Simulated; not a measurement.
# Calculated records

## Simulated STM of 1T-PbO2, 2 layers, AB

The cell holds 6 atoms: 4 O and 2 Pb. Cell: a = 3.393 Å, b = 3.393 Å, c = 23.128 Å, α = 90.0°, β = 90.0°, γ = 120.0°. Vacuum lies along c.

```xyz
6
Lattice="3.3930 0.0000 0.0000 -1.6965 2.9384 0.0000 0.0000 0.0000 23.1280" Properties=species:S:1:pos:R:3
O     1.6965    0.9795    8.5000
Pb    0.0000    0.0000    9.5284
O     0.0000    1.9589   10.5328
O     0.0000    0.0000   12.5951
Pb    0.0000    1.9589   13.5996
O     1.6965    0.9795   14.6280
```

- method: plane-wave DFT, r2SCAN-D4, built-in PAW; Tersoff-Hamann images (and 1 further level or step)
- program: unnamed code
- settings of one run: cutoff 500 eV, 24×24×1 k-mesh, smearing width 0.05 eV, surface 1T-PbO2, 2 layers, AB, biases (-1, -1.5, -2.5, 1, 1.5, 2.5) V, heights (2.5, 4) Å
- cost: 4 runs, 16 min in all on 2 threads of Arm Neoverse N1, shared host (the runs of this entry)
- notes: The program’s warnings: xc potential rough in thin density. Spin-orbit coupling is left out, which matters for the bands of elements this heavy.
- filled states, sample bias -1 V, setpoint the mean density at 2.5 Å: corrugation 0.59 Å, highest over O
- filled states, sample bias -1 V, setpoint the mean density at 4 Å: corrugation 0.26 Å, highest over O
- filled states, sample bias -1.5 V, setpoint the mean density at 2.5 Å: corrugation 0.53 Å, highest over O
- filled states, sample bias -1.5 V, setpoint the mean density at 4 Å: corrugation 0.21 Å, highest over O
- filled states, sample bias -2.5 V, setpoint the mean density at 2.5 Å: corrugation 0.44 Å, highest over O
- filled states, sample bias -2.5 V, setpoint the mean density at 4 Å: corrugation 0.18 Å, highest over O
- empty states, sample bias +1 V, setpoint the mean density at 2.5 Å: corrugation 0.15 Å, highest over O
- empty states, sample bias +1 V, setpoint the mean density at 4 Å: corrugation 0.030 Å, highest over O
- empty states, sample bias +1.5 V, setpoint the mean density at 2.5 Å: corrugation 0.17 Å, highest over O
- empty states, sample bias +1.5 V, setpoint the mean density at 4 Å: corrugation 0.035 Å, highest over O
- empty states, sample bias +2.5 V, setpoint the mean density at 2.5 Å: corrugation 0.20 Å, highest over O
- empty states, sample bias +2.5 V, setpoint the mean density at 4 Å: corrugation 0.050 Å, highest over O

The bright spots lie over O in the filled states and over O in the empty states, with corrugations from 0.030 to 0.59 Å. Between 3 and 5 Å the density falls as exp(−2κz) with κ from 1.28 to 1.67 Å⁻¹, so the current drops by a factor of 13 to 28 per ångström.

[Logs are printed without paths, hosts, clocks, repeated set-up lines and the standing remarks that a program may print on its own settings, such as how far it seeks lower states.]

[Hosts, paths, dates, database ids (printed as entryN), source tags and the programs' standing remarks are cut or masked in the printed files.]
